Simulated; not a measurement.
# λ, α²F and ρ(T) of Re2W in the C11b ordering

Question: is the lattice of Re2W in the C11b ordering stable, and if so, what are its coupling constant and resistivity?

Method: DFT PBEsol, scalar-relativistic, plane waves, PAW.

Report form: the programs' logs are mostly left out.

The structure was built from a prototype and need not be the compound's stable phase.

## Step 1: Starting point

It takes space group I4/mmm (No. 139, tetragonal). The conventional cell has a = 3.111 Å, b = 3.111 Å, c = 9.334 Å, α = 90.00°, β = 90.00°, γ = 90.00°. W has 8 Re at 2.69 Å nearest. Nearest to Re lie 4 W at 2.69 Å and 4 Re at 2.69 Å. Farther neighbours are not listed.

Coordinates:

```cif
data_structure
_symmetry_space_group_name_H-M 'P 1'
_symmetry_Int_Tables_number 1
_cell_length_a 3.1114
_cell_length_b 3.1114
_cell_length_c 5.1597
_cell_angle_alpha 72.452
_cell_angle_beta 72.452
_cell_angle_gamma 90.000
_cell_volume 45.18
loop_
_atom_site_label
_atom_site_type_symbol
_atom_site_fract_x
_atom_site_fract_y
_atom_site_fract_z
_atom_site_occupancy
W1 W 0.00000 0.00000 0.00000 1
Re2 Re 0.66667 0.66667 0.66667 1
Re3 Re 0.33333 0.33333 0.33333 1
```

## Step 2: Rough relaxation

Large forces or a large pressure at the start call for a first relaxation with loose thresholds.

The input, input.yaml:

```yaml
crystal:
  lattice:
    - [3.11144, 0.0, 0.0]
    - [0.0, 3.11144, 0.0]
    - [1.55572, 1.55572, 4.66715]
  atoms:
    - { symbol: W, position: [0.0, 0.0, 0.0] }
    - { symbol: Re, position: [0.66666667, 0.66666667, 0.66666667] }
    - { symbol: Re, position: [0.33333333, 0.33333333, 0.33333333] }
kpoints:
  mp_grid: { grid: [6, 6, 6] }
hamiltonian:
  xc: pbesol
scf:
  occupations: { method: gaussian, width: 0.1 }
output:
  forces: true
  stress: true
  eigenvalues: true
relax:
  adjacent_minimum: "off"
  f_tol: 0.05
  max_steps: 80
  cell: { stress_tol: 0.5 }
```

Launch:

```
> dft run input.yaml --threads 4 --pin off --max-ram 8192MiB --backend cpu --events-out ev --progress --plain --runs-dir out
```

Wall time 3.8 s (4 threads of Arm Neoverse V2, shared host); peak memory 0.35 GiB; 13 s of CPU time.

Relaxation path:

```
step  energy less that of the first step (eV)  largest force component (eV/Å)  pressure (GPa)  volume (Å³)
   1                                   0.0000                          0.6267           -1.67        45.18
   2                                   0.0198                          0.6999            5.84        44.41
   3                                  -0.0244                          0.0446           -0.91        45.13
   4                                  -0.0249                          0.0184            0.54        44.95
   5                                  -0.0251                          0.0018            0.00        45.02
  6*                                  -0.0250                          0.0017            0.00        45.02
```

Relaxation steps marked * repeat the geometry before them on a plane-wave basis chosen anew for their cell, so energy and pressure can jump there. Relaxation step 2 was tried and not accepted.

Forces are held to the 16 operations that the run works with; a distortion that breaks them can't arise in this run.

```
conventional cell, symmetrised  before  after  change
                         a (Å)   3.111  3.113  +0.1 %
                         b (Å)   3.111  3.113  +0.1 %
                         c (Å)   9.334  9.288  -0.5 %
              volume (Å³/atom)   15.06  15.01  -0.4 %
```

The atoms that moved most (Å, as changes of fractional coordinates times the final cell):

```
atom     dx     dy      dz  length
 Re2  0.000  0.000   0.033   0.033
 Re3  0.000  0.000  -0.033   0.033
```

Final coordinates:

```xyz
3
Lattice="3.1134 0.0000 0.0000 0.0000 3.1134 0.0000 1.5567 1.5567 4.6439" Properties=species:S:1:pos:R:3 pbc="T T T"
W     0.0000    0.0000    0.0000
Re    3.1134    3.1134    3.1284
Re    1.5567    1.5567    1.5154
```

This step gave:

* pressure: 0.001480 GPa
* volume per atom: 15.01 Å³
* metallic on mesh: yes
* gap on the k-mesh: 0 eV

The largest force is now 0.0017 eV/Å and the largest stress component 0.012 GPa.

## Step 3: Relaxing cell and atoms

The structure is brought to rest under this functional.

The input, input.yaml:

```yaml
crystal:
  lattice:
    - [3.1134463612, 0.0, 0.0]
    - [0.0, 3.1134463612, 0.0]
    - [1.5567231806, 1.5567231806, 4.6438872678]
  atoms:
    - { symbol: W, position: [0.0, 0.0, 0.0] }
    - { symbol: Re, position: [0.6631660637, 0.6631660637, 0.6736678726] }
    - { symbol: Re, position: [0.3368339363, 0.3368339363, 0.3263321274] }
kpoints:
  mp_grid: { grid: [10, 10, 10] }
hamiltonian:
  xc: pbesol
scf:
  occupations: { method: gaussian, width: 0.1 }
output:
  forces: true
  stress: true
  eigenvalues: true
  write_density: true
  write_potential: true
  elf: true
  volumetric_format: npy
relax:
  adjacent_minimum: "off"
  f_tol: 0.005
  max_steps: 80
  cell: { stress_tol: 0.05 }
```

Wall time 10 s (4 threads); peak memory 0.44 GiB.

Relaxation path:

```
step  energy less that of the first step (eV)  largest force component (eV/Å)  pressure (GPa)  volume (Å³)
   1                                   0.0000                          0.1500            0.47        45.02
   2                                  -0.0004                          0.0772           -1.06        45.17
   3                                  -0.0017                          0.0252            0.52        44.98
   4                                  -0.0018                          0.0135           -0.15        45.07
   5                                  -0.0018                          0.0003            0.00        45.05
   6                                  -0.0019                          0.0003            0.00        45.05
```

The log counts 1 steps on a newly chosen plane-wave basis, not all of them marked here; energy and pressure can jump at such steps.

```
conventional cell, symmetrised  before  after  change
                         a (Å)   3.113  3.109  -0.1 %
                         b (Å)   3.113  3.109  -0.1 %
                         c (Å)   9.288  9.322  +0.4 %
              volume (Å³/atom)   15.01  15.02  +0.1 %
```

The relaxed structure:

```cif
data_structure
_symmetry_space_group_name_H-M 'P 1'
_symmetry_Int_Tables_number 1
_cell_length_a 3.1090
_cell_length_b 3.1090
_cell_length_c 5.1533
_cell_angle_alpha 72.443
_cell_angle_beta 72.443
_cell_angle_gamma 90.000
_cell_volume 45.05
loop_
_atom_site_label
_atom_site_type_symbol
_atom_site_fract_x
_atom_site_fract_y
_atom_site_fract_z
_atom_site_occupancy
W1 W 0.00000 0.00000 0.00000 1
Re2 Re 0.66413 0.66413 0.67173 1
Re3 Re 0.33587 0.33587 0.32827 1
```

Numbers from this step:

* pressure: -0.004407 GPa
* volume per atom: 15.02 Å³

ELF in the ac plane of the conventional cell at fractional y = 0.000, with atoms of W and Re within 0.2 Å of it. It is the smooth field of the valence electrons, not physical close to the nuclei.

Values, 24 rows by 14 columns, each cell a mean:
```
0.40 0.54 0.66 0.51 0.26 0.20 0.30 0.35 0.27 0.19 0.32 0.57 0.64 0.49
0.55 0.54 0.46 0.32 0.26 0.33 0.41 0.44 0.39 0.30 0.27 0.37 0.50 0.54
0.20 0.20 0.23 0.30 0.37 0.43 0.45 0.45 0.44 0.41 0.35 0.28 0.23 0.20
0.29 0.32 0.37 0.42 0.43 0.42 0.40 0.39 0.40 0.42 0.43 0.40 0.35 0.31
0.26 0.28 0.34 0.38 0.41 0.40 0.38 0.37 0.39 0.41 0.41 0.37 0.32 0.27
0.28 0.27 0.27 0.28 0.32 0.37 0.39 0.40 0.38 0.35 0.31 0.27 0.27 0.27
0.66 0.66 0.59 0.40 0.26 0.27 0.34 0.38 0.33 0.25 0.28 0.45 0.63 0.66
0.47 0.60 0.67 0.52 0.27 0.21 0.30 0.36 0.28 0.20 0.32 0.59 0.69 0.57
0.57 0.65 0.68 0.49 0.27 0.25 0.35 0.40 0.32 0.23 0.33 0.56 0.68 0.62
0.56 0.55 0.46 0.35 0.30 0.37 0.43 0.46 0.42 0.34 0.32 0.39 0.51 0.55
0.23 0.24 0.28 0.34 0.40 0.42 0.42 0.42 0.42 0.42 0.38 0.32 0.27 0.24
0.35 0.37 0.41 0.45 0.44 0.40 0.36 0.34 0.37 0.42 0.45 0.44 0.40 0.36
0.27 0.29 0.35 0.40 0.43 0.41 0.38 0.36 0.39 0.42 0.43 0.39 0.33 0.28
0.34 0.33 0.32 0.32 0.35 0.41 0.44 0.45 0.44 0.40 0.34 0.30 0.32 0.33
0.65 0.65 0.59 0.42 0.29 0.32 0.40 0.45 0.38 0.29 0.30 0.47 0.63 0.66
0.46 0.59 0.68 0.52 0.27 0.22 0.32 0.37 0.29 0.21 0.33 0.58 0.68 0.55
0.58 0.67 0.67 0.49 0.26 0.23 0.31 0.36 0.29 0.22 0.31 0.56 0.69 0.63
0.53 0.52 0.44 0.32 0.27 0.31 0.37 0.39 0.36 0.29 0.27 0.35 0.47 0.52
0.20 0.22 0.26 0.32 0.37 0.39 0.39 0.38 0.39 0.38 0.35 0.30 0.25 0.21
0.31 0.33 0.38 0.42 0.43 0.41 0.38 0.37 0.39 0.41 0.43 0.41 0.36 0.33
0.22 0.24 0.31 0.37 0.42 0.43 0.42 0.42 0.43 0.43 0.41 0.36 0.28 0.23
0.32 0.31 0.29 0.28 0.32 0.40 0.44 0.46 0.44 0.37 0.30 0.26 0.28 0.31
0.60 0.63 0.59 0.42 0.25 0.27 0.36 0.41 0.34 0.24 0.28 0.48 0.63 0.63
0.17 0.37 0.62 0.54 0.27 0.17 0.26 0.32 0.24 0.17 0.34 0.59 0.57 0.30
```
Columns run along a (3.1 Å), rows up along c (9.3 Å), edges of the conventional cell, whose origin can differ from the input's. Atoms in or near the plane, at fractional coordinates: W at (0.00, 0.00), Re at (0.00, 0.34), Re at (0.00, 0.66).

Valence density in the ac plane of the conventional cell at fractional y = 0.000, with atoms of W and Re within 0.2 Å of it. It is the smooth field of the valence electrons, not physical close to the nuclei.

Ten even steps from '_' (0.3 e/Å³) to '@' (6.8 e/Å³), each cell a mean:
```
####++::____________..--**##
==--::________________..::--
____________________________
____________________________
____________________________
..________________________..
****--..______________::==**
@@@@##--____________..==%%@@
@@@@**::____________..--##@@
==--::..______________..::==
____________________________
____________________________
____________________________
....____________________....
##**==..______________::++**
@@@@##--..__________..==%%@@
@@%%**::____________..--##@@
----::________________..::--
____________________________
____________________________
____________________________
....______________________..
**++--..______________::==++
**##**--____________..==##**
```
Columns run along a (3.1 Å), rows up along c (9.3 Å), edges of the conventional cell, whose origin can differ from the input's. Atoms in or near the plane, at fractional coordinates: W at (0.00, 0.00), Re at (0.00, 0.34), Re at (0.00, 0.66).

Electrostatic potential energy in the ac plane of the conventional cell at fractional y = 0.000, with atoms of W and Re within 0.2 Å of it. With pseudopotentials it is smooth inside the atoms' cores, unlike the true potential.

Values in eV, 24 rows by 14 columns, each cell a mean:
```
-46 -42 -31 -14   5  18  22  24  22  15   0 -19 -35 -44
-22 -18  -7   6  16  21  24  24  23  20  13   2 -11 -20
 10  12  16  20  22  24  24  25  24  23  22  19  15  11
 23  23  24  24  25  24  24  24  24  25  25  24  24  23
 21  21  23  24  24  24  24  24  24  24  24  23  22  21
  0   4  11  17  21  24  25  25  24  23  20  16   8   2
-39 -34 -21  -3  12  21  24  25  23  19   9  -9 -27 -36
-50 -49 -39 -21   3  18  23  24  22  14  -4 -27 -44 -50
-50 -47 -37 -18   5  18  23  24  22  15  -1 -24 -41 -48
-27 -23 -10   5  16  22  24  25  24  20  14   1 -15 -24
 10  12  16  20  22  24  24  24  24  23  22  19  15  11
 23  23  24  24  24  24  24  24  24  24  24  24  23  23
 20  20  22  23  24  24  24  24  24  24  24  23  21  20
 -5  -1   7  15  20  23  24  24  24  22  19  13   4  -3
-41 -36 -24  -5  11  20  24  24  23  18   8 -11 -29 -38
-50 -50 -40 -22   2  18  22  24  22  14  -5 -28 -45 -50
-48 -46 -34 -15   6  19  23  24  22  16   1 -22 -39 -47
-24 -20  -7   7  17  22  24  25  24  21  15   3 -12 -21
 13  15  18  21  23  24  25  25  25  24  23  20  17  14
 23  23  24  24  25  24  24  24  24  25  25  24  24  23
 20  21  22  23  24  24  24  24  24  24  24  23  22  21
 -3   1   8  15  20  23  24  25  24  22  19  13   5  -1
-35 -31 -19  -4  11  20  23  24  23  18   8  -8 -24 -32
-50 -47 -35 -18   2  17  22  23  21  13  -3 -24 -40 -48
```
Columns run along a (3.1 Å; values clipped at the 3rd and 97th percentile), rows up along c (9.3 Å), edges of the conventional cell, whose origin can differ from the input's. Atoms in or near the plane, at fractional coordinates: W at (0.00, 0.00), Re at (0.00, 0.34), Re at (0.00, 0.66).

The largest force is now 2.9e-4 eV/Å and the largest stress component 0.0087 GPa.

## Step 4: Relaxing tightly for phonons

Phonons are second derivatives about the minimum, so the remaining forces must be small: the thresholds are tightened.

The input, input.yaml:

```yaml
crystal:
  lattice:
    - [3.1089701886, 0.0, 0.0]
    - [0.0, 3.1089701886, 0.0]
    - [1.5544850943, 1.5544850943, 4.6608104247]
  atoms:
    - { symbol: W, position: [0.0, 0.0, 0.0] }
    - { symbol: Re, position: [0.6641337224, 0.6641337224, 0.6717325552] }
    - { symbol: Re, position: [0.3358662776, 0.3358662776, 0.3282674448] }
kpoints:
  mp_grid: { grid: [10, 10, 10] }
hamiltonian:
  xc: pbesol
scf:
  occupations: { method: methfessel_paxton, width: 0.2 }
output:
  forces: true
  stress: true
  eigenvalues: true
relax:
  adjacent_minimum: "off"
  f_tol: 0.001
  max_steps: 60
  cell: { stress_tol: 0.01 }
```

Run time: 8.7 s. Hardware: 4 threads; peak memory 0.43 GiB; 32 s of CPU time.

Little changed from the start: no atom moved by 0.005 Å and no cell edge by 0.1 %.

Numbers from this step:

```
pressure : 5.16e-5 GPa
```

The largest force is now 3.4e-5 eV/Å and the largest stress component 8.6e-5 GPa, small enough for phonons.

## Step 5: Phonons: q 2×2×2, k 6×6×6

Before any scattering is computed, the phonons show whether the structure is a minimum.

The input, input.yaml:

```yaml
crystal:
  lattice:
    - [3.1093298243, 0.0, 0.0]
    - [0.0, 3.1093298243, 0.0]
    - [1.5546649121, 1.5546649121, 4.6596948949]
  atoms:
    - { symbol: W, position: [0.0, 0.0, 0.0] }
    - { symbol: Re, position: [0.6639827972, 0.6639827972, 0.6720344055] }
    - { symbol: Re, position: [0.3360172028, 0.3360172028, 0.3279655945] }
kpoints:
  mp_grid: { grid: [6, 6, 6] }
hamiltonian:
  xc: pbesol
scf:
  occupations: { method: methfessel_paxton, width: 0.2 }
output:
  eigenvalues: true
phonons:
  method: dfpt
  qmesh: [2, 2, 2]
  temperatures: { t_max: 1000, t_step: 50 }
  qpath:
    path:
      - [[0.0, 0.0, 0.0], [0.5, 0.5, 0.5], [0.5, 0.5, 0.75], [0.5, 0.0, 0.5], [0.0, 0.0, 0.0], [0.0, 0.0, 0.5], [0.44434187, 0.0, 0.72217093]]
      - [[0.55565813, 0.0, 0.27782907], [0.0, 0.0, 0.0]]
      - [[0.5, 0.5, 0.5], [0.55565813, 0.44434187, 0.5]]
      - [[0.44434187, 0.44434187, 0.94434187], [0.0, 0.0, 0.5]]
    npoints: 10
```

The job ended after 37 s (4 threads; peak memory 0.62 GiB).

This step gave:

* zero point energy: 0.07247 eV/cell
* share of imaginary modes in the plain interpolation between solved wavevectors: 0
* highest frequency, solved or plainly interpolated: 211.8 cm⁻¹
* Debye temperature (second moment): 253 K

Solved on the 2×2×2 mesh alone; all other wavevectors are interpolated. The phonon branches at the labelled points (cm⁻¹):

```
     point  branch 1  branch 2  branch 3  branch 4  branch 5  branch 6  branch 7  branch 8  branch 9
         Γ         0         0         0       124       124       140       140       152       174
   halfway        61        73        98        99       147       154       170       171       182
         X        67       104       121       127       152       155       170       195       212
   halfway        70        94       129       132       146       159       163       199       210
         P        80        80       133       140       149       149       160       206       206
   halfway        78        79       111       130       131       142       178       186       202
         N        49        86       111       116       119       137       163       180       203
   halfway        62        81        89       106       122       132       139       172       188
         Γ         0         0         0       124       124       140       140       152       174
   halfway        56        56        74       117       117       136       147       147       167
         M        94        94        98        98       122       127       140       152       152
   halfway        66        82       103       103       127       152       152       160       169
         S        41        82       113       118       126       142       157       180       201
jump to S0        41        82       113       118       126       142       157       180       201
   halfway        78        86        87        95       125       132       134       176       192
         Γ         0         0         0       124       124       140       140       152       174
 jump to X        67       104       121       127       152       155       170       195       212
   halfway        68       104       120       127       151       152       171       195       212
         R        72       104       120       128       147       148       174       195       211
 jump to G        72       104       120       128       147       148       174       195       211
   halfway        85        94        96       107       130       132       170       173       184
         M        94        94        98        98       122       127       140       152       152
```

Lowest modes at the softest wavevector of the mesh. The modes at q = (0.000, 0.500, 0.500) (shares of kinetic energy by element, %):

```
mode  frequency (cm⁻¹)  W %  Re %
   1              49.1   38    62
   2              85.7    0   100
   3             111.4   40    60
   4             116.2   20    80
   5             119.0    0   100
   6             137.2   80    20
```

Displacements in mode 1 (49.1 cm⁻¹), the largest set to 1, in the home cell:
```
W1  0.00 0.19 1.00
Re2 0.00 0.86 0.30
Re3 0.00 0.86 0.30
```

Displacements in mode 2 (85.7 cm⁻¹), the largest set to 1, in the home cell:
```
W1   0.00  0.00  0.00
Re2  0.00  0.98 -1.00
Re3  0.00 -0.98  1.00
```

Among the solved wavevectors the lowest mode, translations apart, is 49.1 cm⁻¹, so these are real on this k mesh.

[end of part 1 of 3]

[Logs are printed without paths, hosts, clocks, repeated set-up lines and the standing remarks that a program may print on its own settings, such as how far it seeks lower states.]

[Hosts, paths, dates, database ids (printed as entryN), source tags and the programs' standing remarks are cut or masked in the printed files.]
